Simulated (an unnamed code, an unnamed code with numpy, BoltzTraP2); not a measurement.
# Ca2TeSe (invented, alpha-NaFeO2 type): hole mobility, acoustic against temperature, fitted and tested on a withheld row

System: Ca2TeSe (invented, alpha-NaFeO2 type), 1 Se, 1 Te and 2 Ca in the cell, space group R-3m. Cell as run: a = 7.467, b = 7.467, c = 7.467 Å, angles 33.4, 33.4, 33.4°, 4 atoms. From the study “Ca2TeSe (invented, alpha-NaFeO2 type): polar coupling, polarons and model mobilities”.

Method: DFT PBEsol, scalar-relativistic, plane waves, PAW (unnamed code). Settings shared by all rows: cutoff 420 eV. The relaxation-time mobilities include in-scattering, computed again from the inputs after a first pass without it. The continuum model cannot tell whether a carrier traps itself on a few atoms, as holes do in many halides and oxides. Two models stand side by side: the polaron model dresses the carrier and counts polar modes alone, while the relaxation-time model keeps the bare mass and adds acoustic and impurity scattering, so their mobilities need not agree. Hellwarth's formula also reads low where kT is well under the phonon energy, by about 3kT/2ħω. These are closed-form models on parabolic, isotropic bands, good for trends.

Models at n = N_ionised = 1e16 cm^-3; no intervalley or optical deformation scattering.

Computed values, one withheld:

```
temperature (K)  hole mobility, acoustic (cm²/Vs)
            100                             12000
            150                              6550
            200                              4250
            300                                 ?
            400                              1500
            500                              1080
            700                               649
```

Choose a law, fit it, and give the withheld hole mobility, acoustic (temperature = 300 K).

**Law.** Phonon-limited mobilities often follow a power of the temperature over a limited range, a straight line of ln μ against ln T. Only rows from 200 K up are used. In symbols, ln μ = c0 + c1 ln T, with hole mobility, acoustic in cm²/Vs.

**Fit.** Least squares on 4 rows: the means are 6.01388 for ln T and 7.282 for ln μ; the sums about the means are Sxx = 0.841449 and Sxy = -1.2613. So c1 = Sxy/Sxx = -1.499 and c0 = 7.282 − c1 × 6.01388 = 16.297.

```
temperature (K)    ln T    ln μ  computed     fit  computed − fit
            200  5.2983  8.3547      4250  4250.7            -0.7
            400  5.9915  7.3132      1500  1503.8            -3.8
            500  6.2146  6.9847      1080  1076.3             3.7
            700  6.5511  6.4754       649   650.0            -1.0
```

The exponent is c1 = -1.5, so μ goes as T^-1.5 over this range. This recovers the T^(−3/2) law that the deformation-potential formula has built in.

**Prediction.** At temperature = 300 K, ln T = 5.7038, the fit gives ln μ = 7.7470, so the law predicts 2314.6 cm²/Vs. The computed value is 2310 cm²/Vs, 4.6 below the prediction (0.2 % of it). The row lies between fitted rows, so this is an interpolation.

Wall times in the study that this comes from, which may hold more runs than are used here (PBEsol, Ca2TeSe, 4 atoms), all on 2 threads of Intel Xeon Platinum 8488C (Sapphire Rapids), shared host:

| program | run | k-mesh | cutoff | dense mesh | runs | wall time |
| --- | --- | --- | --- | --- | --- | --- |
| unnamed code | SCF | 6×6×6 | 420 eV | – | 1 | 2.2 s |
| unnamed code | cell relaxation | 6×6×6 | 420 eV | – | 1 | 11 s |
| unnamed code | cell relaxation | 9×9×9 | 420 eV | – | 2 | 21 to 24 s each |
| unnamed code | SCF | 9×9×9 | 420 eV | – | 1 | 5.9 s |
| unnamed code | SCF, dense-mesh levels and bands, from a saved state | 9×9×9 | 420 eV | 18×18×18 | 1 | 26 s |
| unnamed code | SCF and states at listed k-points, from a saved state | 9×9×9 | 420 eV | – | 1 | 8.6 s |
| BoltzTraP2 | BoltzTraP2 interpolation and integration | – | – | 18×18×18 | 1 | 9.1 s |
| unnamed code | relaxation of atoms and states at listed k-points | 6×6×6 | 420 eV | – | 6 | 6.7 to 13 s each |
| unnamed code | relaxation of atoms | 6×6×6 | 420 eV | – | 1 | 3.5 s |
| unnamed code | DFPT phonons | 9×9×9 | 420 eV | – | 1 | 6.6 min |

[Launcher and loader lines and one remark on files are left out of these logs.]

[Logs are printed without paths, hosts, clocks, repeated set-up lines and the standing remarks that a program may print on its own settings, such as how far it seeks lower states.]

[Hosts, paths, dates, database ids (printed as entryN), source tags and the programs' standing remarks are cut or masked in the printed files.]
